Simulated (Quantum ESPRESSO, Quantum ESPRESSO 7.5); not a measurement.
**2H-MoSe2, 1 layer, rectangular cell: a series in strain along the second axis**

Aim: how the results for 2H-MoSe2, 1 layer, rectangular cell change with strain along the second axis.

Main program and level: Quantum ESPRESSO 7.5; plane-wave DFT, PBE, GBRV ultrasoft pseudopotentials.

## (1) The structure

The cell holds 6 atoms: 4 Se and 2 Mo. Cell: a = 3.320 Å, b = 5.750 Å, c = 18.531 Å, α = 90.0°, β = 90.0°, γ = 90.0°. It derives from MoSe2. Vacuum lies along c.

Coordinates:

```cif
data_structure
_symmetry_space_group_name_H-M 'P 1'
_symmetry_Int_Tables_number 1
_cell_length_a 3.3200
_cell_length_b 5.7504
_cell_length_c 18.5311
_cell_angle_alpha 90.000
_cell_angle_beta 90.000
_cell_angle_gamma 90.000
_cell_volume 353.78
loop_
_atom_site_label
_atom_site_type_symbol
_atom_site_fract_x
_atom_site_fract_y
_atom_site_fract_z
_atom_site_occupancy
Se1 Se 0.00000 0.33333 0.40473 1
Se2 Se 0.50000 0.83333 0.40473 1
Mo3 Mo 0.00000 0.00000 0.50000 1
Mo4 Mo 0.50000 0.50000 0.50000 1
Se5 Se 0.00000 0.33333 0.59527 1
Se6 Se 0.50000 0.83333 0.59527 1
```

Set-up: Cell and atoms are first relaxed; each strained cell is then held, the other axis too, and the atoms relax in it. A periodic run with 15 Å of vacuum in the starting cell gives the vacuum levels, and bands follow along a path.

Members -2, -1, 0, 1 and 2 took the same steps and show in the table alone.

## (2) Variable-cell relaxation of the reference

What the set-up leaves free in this member is relaxed.

The input, ref.relax.in:

```
&control
  prefix = 'ref.relax'
  outdir = './out'
  pseudo_dir = './pseudo'
  nstep = 80
  forc_conv_thr = 0.0004
  calculation = 'vc-relax'
  etot_conv_thr = 1e-06
/
&system
  ibrav = 0
  nat = 6
  ntyp = 2
  ecutwfc = 50
  ecutrho = 250
  occupations = 'smearing'
  smearing = 'fd'
  degauss = 0.004
/
&electrons
  conv_thr = 1e-09
  mixing_beta = 0.4
  electron_maxstep = 120
  mixing_mode = 'plain'
/
&ions
/
&cell
  cell_dofree = '2Dxy'
  press_conv_thr = 0.3
/
ATOMIC_SPECIES
  Se  78.9710  se_pbe_v1.uspp.F.UPF
  Mo  95.9500  mo_pbe_v1.uspp.F.UPF
CELL_PARAMETERS angstrom
  3.32000000000000 0.00000000000000 0.00000000000000
  0.00000000000000 5.75040868112867 0.00000000000000
  0.00000000000000 0.00000000000000 18.53106367355032
ATOMIC_POSITIONS crystal
  Se  0.999999999900 0.333333333400 0.404725823197
  Se  0.500000000000 0.833333333400 0.404725823197
  Mo  0.000000000000 0.000000000000 0.500000000000
  Mo  0.500000000000 0.500000000000 0.500000000000
  Se  0.999999999900 0.333333333400 0.595274176803
  Se  0.500000000000 0.833333333400 0.595274176803
K_POINTS automatic
  10 6 1 0 0 0
```

Command:

```sh
$ OMP_NUM_THREADS=1 mpirun -n 4 pw.x -nk 4 -in ref.relax.in > ref.relax.out
```

The program printed:

```text
Program PWSCF v.7.5 starts
[citation notice left out]

     Parallel version (MPI & OpenMP), running on       4 processor cores
     Number of MPI processes:                 4
     Threads/MPI process:                     1

     MPI processes distributed on     1 nodes
[...]
Current dimensions of program PWSCF are:
     Max number of different atomic species (ntypx) = 10
     Max number of k-points (npk) =  40000
     Max angular momentum in pseudopotentials (lmaxx) =  4
     Found identity + ( -0.5000 -0.5000  0.0000) symmetry
     This is a supercell, fractional translations are disabled
     Message from routine setup:
     using ibrav=0 with symmetry is DISCOURAGED, use correct ibrav instead

     K-points division:     npool     =       4
     Subspace diagonalization in iterative solution of the eigenvalue problem:
     a serial algorithm will be used

     G-vector sticks info
     --------------------
     sticks:   dense  smooth     PW     G-vecs:    dense   smooth      PW
     Sum        1353    1089    325               159425   114057   18113

     Using Slab Decomposition

     bravais-lattice index     =            0
     lattice parameter (alat)  =       6.2739  a.u.
     unit-cell volume          =    2387.4470 (a.u.)^3
     number of atoms/cell      =            6
     number of atomic types    =            2
     number of electrons       =        52.00
     number of Kohn-Sham states=           31
     kinetic-energy cutoff     =      50.0000  Ry
     charge density cutoff     =     250.0000  Ry
     scf convergence threshold =      1.0E-09
     mixing beta               =       0.4000
     number of iterations used =            8  plain     mixing
     energy convergence thresh.=      1.0E-06
     force convergence thresh. =      4.0E-04
     press convergence thresh. =      3.0E-01
     Exchange-correlation= SLA  PW   PBE  PBE
                           (   1   4   3   4   0   0   0)
     nstep                     =           80

     celldm(1)=   6.273891  celldm(2)=   0.000000  celldm(3)=   0.000000
     celldm(4)=   0.000000  celldm(5)=   0.000000  celldm(6)=   0.000000

     crystal axes: (cart. coord. in units of alat)
               a(1) = (   1.000000   0.000000   0.000000 )
               a(2) = (   0.000000   1.732051   0.000000 )
               a(3) = (   0.000000   0.000000   5.581646 )

     reciprocal axes: (cart. coord. in units 2 pi/alat)
               b(1) = (  1.000000  0.000000  0.000000 )
               b(2) = (  0.000000  0.577350  0.000000 )
               b(3) = (  0.000000  0.000000  0.179159 )

     PseudoPot. # 1 for Se read from file:
     ./pseudo/se_pbe_v1.uspp.F.UPF
     Pseudo is Ultrasoft + core correction, Zval =  6.0
     Generated by new atomic code, or converted to UPF format
     Using radial grid of  877 points,  6 beta functions with:
                l(1) =   0
                l(2) =   0
                l(3) =   1
                l(4) =   1
                l(5) =   2
                l(6) =   2
     Q(r) pseudized with  8 coefficients,  rinner =    1.300   1.300   1.300
                                                       1.300   1.300

     PseudoPot. # 2 for Mo read from file:
     ./pseudo/mo_pbe_v1.uspp.F.UPF
     Pseudo is Ultrasoft + core correction, Zval = 14.0
     Generated by new atomic code, or converted to UPF format
     Using radial grid of  889 points,  6 beta functions with:
                l(1) =   0
                l(2) =   0
                l(3) =   1
                l(4) =   1
                l(5) =   2
                l(6) =   2
     Q(r) pseudized with  6 coefficients,  rinner =    1.000   1.000   1.000
                                                       1.000   1.000

     atomic species   valence    mass     pseudopotential
     Se                6.00    78.97100     Se( 1.00)
     Mo               14.00    95.95000     Mo( 1.00)

      4 Sym. Ops. (no inversion) found

   Cartesian axes

     site n.     atom                  positions (alat units)
         1        Se     tau(   1) = (   1.0000000   0.5773503   2.2590361  )
         2        Se     tau(   2) = (   0.5000000   1.4433757   2.2590361  )
         3        Mo     tau(   3) = (   0.0000000   0.0000000   2.7908228  )
         4        Mo     tau(   4) = (   0.5000000   0.8660254   2.7908228  )
         5        Se     tau(   5) = (   1.0000000   0.5773503   3.3226095  )
         6        Se     tau(   6) = (   0.5000000   1.4433757   3.3226095  )

     number of k points=    24  Fermi-Dirac smearing, width (Ry)=  0.0040
                       cart. coord. in units 2pi/alat
        k(    1) = (   0.0000000   0.0000000   0.0000000), wk =   0.0333333
        k(    2) = (   0.0000000   0.0962250   0.0000000), wk =   0.0666667
        k(    3) = (   0.0000000   0.1924501   0.0000000), wk =   0.0666667
        k(    4) = (   0.0000000  -0.2886751   0.0000000), wk =   0.0333333
        k(    5) = (   0.1000000   0.0000000   0.0000000), wk =   0.0666667
        k(    6) = (   0.1000000   0.0962250   0.0000000), wk =   0.1333333
        k(    7) = (   0.1000000   0.1924501   0.0000000), wk =   0.1333333
        k(    8) = (   0.1000000  -0.2886751   0.0000000), wk =   0.0666667
        k(    9) = (   0.2000000   0.0000000   0.0000000), wk =   0.0666667
        k(   10) = (   0.2000000   0.0962250   0.0000000), wk =   0.1333333
[...]
k(   24) = (  -0.5000000  -0.2886751   0.0000000), wk =   0.0333333

     Dense  grid:   159425 G-vectors     FFT dimensions: (  32,  60, 180)

     Smooth grid:   114057 G-vectors     FFT dimensions: (  30,  50, 160)

     Estimated max dynamical RAM per process >     293.46 MB

     Estimated total dynamical RAM >       1.03 GB

     Initial potential from superposition of free atoms

     starting charge      51.9976, renormalised to      52.0000

     negative rho (up, down):  4.310E-03 0.000E+00
     Starting wfcs are   42 randomized atomic wfcs

     total cpu time spent up to now is        3.3 secs

     per-process dynamical memory:   149.1 Mb

     Self-consistent Calculation

     iteration #  1     ecut=    50.00 Ry     beta= 0.40
     Davidson diagonalization with overlap
     ethr =  1.00E-02,  avg # of iterations =  2.0

     Threshold (ethr) on eigenvalues was too large:
     Diagonalizing with lowered threshold

     Davidson diagonalization with overlap
     ethr =  7.48E-04,  avg # of iterations =  1.2

     negative rho (up, down):  4.471E-03 0.000E+00

     total cpu time spent up to now is       12.7 secs

     total energy              =    -453.21150789 Ry
[...]
enthalpy           old  =    -453.3705411728 Ry
     enthalpy           new  =    -453.3811406149 Ry

     CASE: enthalpy          _new < enthalpy          _old

     new trust radius        =       0.0584357671 bohr
     new conv_thr            =       0.0000000009 Ry

     new unit-cell volume =   2365.03533 a.u.^3 (   350.46208 Ang^3 )
     density =      2.40595 g/cm^3

CELL_PARAMETERS (angstrom)
   3.304381111   0.000000000   0.000000000
   0.000000000   5.723353271   0.000000000
   0.000000000   0.000000000  18.531063674

ATOMIC_POSITIONS (crystal)
Se               0.9999999999        0.3333333899        0.4079115304
Se               0.5000000000        0.8333332025        0.4079115214
Mo               0.0000000000        0.0000000406        0.5000000000
Mo               0.5000000000        0.5000001081        0.5000000000
Se               0.9999999999        0.3333333899        0.5920884696
Se               0.5000000000        0.8333332025        0.5920884786

[...]
NEW-OLD atomic charge density approx. for the potential
     New effective cutoffs (rho, wfc):  252.25   50.47

     negative rho (up, down):  4.392E-03 0.000E+00

     total cpu time spent up to now is      174.2 secs

     per-process dynamical memory:   195.0 Mb

     Self-consistent Calculation

     iteration #  1     ecut=    50.00 Ry     beta= 0.40
     Davidson diagonalization with overlap
     ethr =  1.00E-06,  avg # of iterations =  8.3

     negative rho (up, down):  4.375E-03 0.000E+00

     total cpu time spent up to now is      185.4 secs

     total energy              =    -453.38781165 Ry
     estimated scf accuracy    <       0.00121887 Ry

[...]
iteration #  9     ecut=    50.00 Ry     beta= 0.40
[...]
negative rho (up, down):  4.348E-03 0.000E+00

[...]
End of self-consistent calculation

[...]
the Fermi energy is     0.8184 ev

!    total energy              =    -453.38829089 Ry
     estimated scf accuracy    <          8.6E-10 Ry
     smearing contrib. (-TS)   =      -0.00000002 Ry
     internal energy E=F+TS    =    -453.38829086 Ry

     The total energy is F=E-TS. E is the sum of the following terms:
     one-electron contribution =   -1782.87899849 Ry
     hartree contribution      =     894.58836607 Ry
     xc contribution           =    -157.52055273 Ry
     ewald contribution        =     592.42289428 Ry

     convergence has been achieved in   9 iterations

     negative rho (up, down):  4.348E-03 0.000E+00

     Forces acting on atoms (cartesian axes, Ry/au):

     atom    1 type  1   force =     0.00000000    0.00000243    0.01955917
     atom    2 type  1   force =     0.00000000    0.00000224    0.01955863
     atom    3 type  2   force =     0.00000000   -0.00000166    0.00000000
     atom    4 type  2   force =     0.00000000   -0.00000769    0.00000000
     atom    5 type  1   force =     0.00000000    0.00000243   -0.01955917
     atom    6 type  1   force =     0.00000000    0.00000224   -0.01955863

     Total force =     0.039118     Total SCF correction =     0.000071

     Computing stress (Cartesian axis) and pressure

     negative rho (up, down):  4.348E-03 0.000E+00
          total   stress  (Ry/bohr**3)                   (kbar)     P=       -6.72
  -0.00001497   0.00000000   0.00000000           -2.20        0.00        0.00
   0.00000000  -0.00001497   0.00000000            0.00       -2.20        0.00
   0.00000000   0.00000000  -0.00010702            0.00        0.00      -15.74

     Energy error            =      7.2E-03 Ry
     Gradient error          =      2.0E-02 Ry/Bohr
     Cell gradient error     =      2.2E+00 kbar

     number of scf cycles    =   3
     number of bfgs steps    =   2

     enthalpy           old  =    -453.3811406149 Ry
     enthalpy           new  =    -453.3882908865 Ry

     CASE: enthalpy          _new < enthalpy          _old

     new trust radius        =       0.0602026495 bohr
     new conv_thr            =       0.0000000005 Ry

     new unit-cell volume =   2357.56819 a.u.^3 (   349.35556 Ang^3 )
     density =      2.41357 g/cm^3

CELL_PARAMETERS (angstrom)
   3.299160849   0.000000000   0.000000000
   0.000000000   5.714310360   0.000000000
   0.000000000   0.000000000  18.531063674

ATOMIC_POSITIONS (crystal)
Se               0.9999999999        0.3333338807        0.4096306908
Se               0.5000000000        0.8333336236        0.4096306516
Mo               0.0000000000       -0.0000003690        0.5000000000
Mo               0.5000000000        0.4999986938        0.5000000000
Se               0.9999999999        0.3333338807        0.5903693092
Se               0.5000000000        0.8333336236        0.5903693484

[...]
NEW-OLD atomic charge density approx. for the potential
     New effective cutoffs (rho, wfc):  253.02   50.63

     negative rho (up, down):  4.360E-03 0.000E+00

     total cpu time spent up to now is      236.0 secs

     per-process dynamical memory:   195.0 Mb

[...]
!    total energy              =    -453.39055041 Ry
[...]
Total force =     0.001325     Total SCF correction =     0.000009
[...]
number of bfgs steps    =   3
[...]
new trust radius        =       0.0073932611 bohr
[...]
!    total energy              =    -453.39064664 Ry
[...]
Total force =     0.001617     Total SCF correction =     0.000003
[...]
number of bfgs steps    =   4
[...]
new trust radius        =       0.0081325872 bohr
[...]
!    total energy              =    -453.39073174 Ry
[...]
Total force =     0.002575     Total SCF correction =     0.000007
[...]
number of bfgs steps    =   5
[...]
new trust radius        =       0.0121988805 bohr
[...]
!    total energy              =    -453.39083607 Ry
[...]
Total force =     0.002699     Total SCF correction =     0.000007
[...]
number of bfgs steps    =   6
[...]
new trust radius        =       0.0182983195 bohr
[...]
Self-consistent Calculation

     iteration #  1     ecut=    50.00 Ry     beta= 0.40
     Davidson diagonalization with overlap
     ethr =  1.00E-06,  avg # of iterations =  3.1

     Threshold (ethr) on eigenvalues was too large:
     Diagonalizing with lowered threshold

     Davidson diagonalization with overlap
     ethr =  3.89E-08,  avg # of iterations =  3.8

     negative rho (up, down):  4.501E-03 0.000E+00

     total cpu time spent up to now is      499.8 secs

     total energy              =    -453.39092437 Ry
     estimated scf accuracy    <       0.00001327 Ry

[...]
iteration # 10     ecut=    50.00 Ry     beta= 0.40
[...]
negative rho (up, down):  4.500E-03 0.000E+00

[...]
End of self-consistent calculation

          k = 0.0000 0.0000 0.0000 ( 14245 PWs)   bands (ev):

   -60.8381 -60.8164 -35.0533 -34.9770 -34.9261 -34.8678 -34.8115 -34.8115
   -14.1515 -13.1596 -12.4145 -12.2293  -5.5890  -5.3549  -4.6967  -3.7744
    -2.7173  -2.0943  -2.0943  -1.8648  -1.8194  -1.1206  -1.1205  -0.6768
    -0.6413  -0.2488   1.9018   2.3164   2.8604   2.8605   3.0928

          k = 0.0000 0.0964 0.0000 ( 14207 PWs)   bands (ev):

   -60.8366 -60.8179 -35.0374 -34.9736 -34.9295 -34.8640 -34.8280 -34.8152
   -14.0588 -13.1085 -12.5678 -12.3070  -5.3686  -5.2398  -4.4994  -3.7665
    -2.6378  -2.3385  -2.1110  -2.0008  -1.8123  -1.2745  -0.9765  -0.8204
    -0.7312  -0.2779   1.9126   2.1819   2.5900   2.6756   2.9505

          k = 0.0000 0.1928 0.0000 ( 14204 PWs)   bands (ev):

   -60.8327 -60.8218 -34.9938 -34.9
[key lines of the parts left out:]
total energy              =    -453.39093030 Ry
the Fermi energy is     0.7871 ev
convergence has been achieved in   8 iterations
```

Wall time 14 min (4 MPI ranks of Arm Neoverse V1, shared host); peak memory 1.3 GiB; 54 min of CPU time.

Relaxation path:

| step | energy less that of the first step (eV) | largest force (eV/Å) | volume (Å³) |
| --- | --- | --- | --- |
| 1 | 0.0000 | 1.3659 | 353.78 |
| 2 | -0.1442 | 0.9730 | 352.07 |
| 3 | -0.2415 | 0.5029 | 350.46 |
| 4 | -0.2722 | 0.0171 | 349.36 |
| 5 | -0.2735 | 0.0208 | 349.89 |
| 6 | -0.2747 | 0.0331 | 350.47 |
| 7 | -0.2761 | 0.0347 | 351.35 |
| 8 | -0.2774 | 0.0224 | 352.67 |
| 9 | -0.2776 | 0.0060 | 353.42 |
| 10 | -0.2776 | 0.0020 | 353.42 |
| 11 | -0.2776 | 0.0020 | 353.42 |

| cell as run | before | after | change |
| --- | --- | --- | --- |
| a (Å) | 3.320 | 3.318 | -0.1 % |
| b (Å) | 5.750 | 5.747 | -0.1 % |

The atoms that moved most (Å, along periodic axes as changes of fractional coordinates times the final cell, across vacuum about the mean position):

| atom | dx | dy | dz | length |
| --- | --- | --- | --- | --- |
| Se6 | 0.000 | 0.000 | -0.096 | 0.096 |
| Se2 | 0.000 | 0.000 | 0.096 | 0.096 |
| Se5 | 0.000 | 0.000 | -0.096 | 0.096 |
| Se1 | 0.000 | 0.000 | 0.096 | 0.096 |

Final coordinates:

```xyz
6
Lattice="3.3183 0.0000 0.0000 0.0000 5.7475 0.0000 0.0000 0.0000 18.5311" Properties=species:S:1:pos:R:3
Se    3.3183    1.9158    7.5964
Se    1.6592    4.7896    7.5964
Mo    0.0000    0.0000    9.2655
Mo    1.6592    2.8737    9.2655
Se    3.3183    1.9158   10.9346
Se    1.6592    4.7896   10.9346
```

 The last row is no step: it is a fresh SCF in the final cell with a new plane-wave basis, +0 meV from the row before.

Read from the output:

* free energy: -6168.6980 eV
* Fermi energy: 0.7335 eV

(Part 1 of 7 ends here.)

[Logs are printed without paths, hosts, clocks, repeated set-up lines and the standing remarks that a program may print on its own settings, such as how far it seeks lower states.]

[Hosts, paths, dates, database ids (printed as entryN), source tags and the programs' standing remarks are cut or masked in the printed files.]

[Maps of the electrostatic potential energy from the unnamed code leave out the sawtooth potential of an applied field or a dipole correction, so their vacuum need not be flat; planar profiles and work functions include it.]
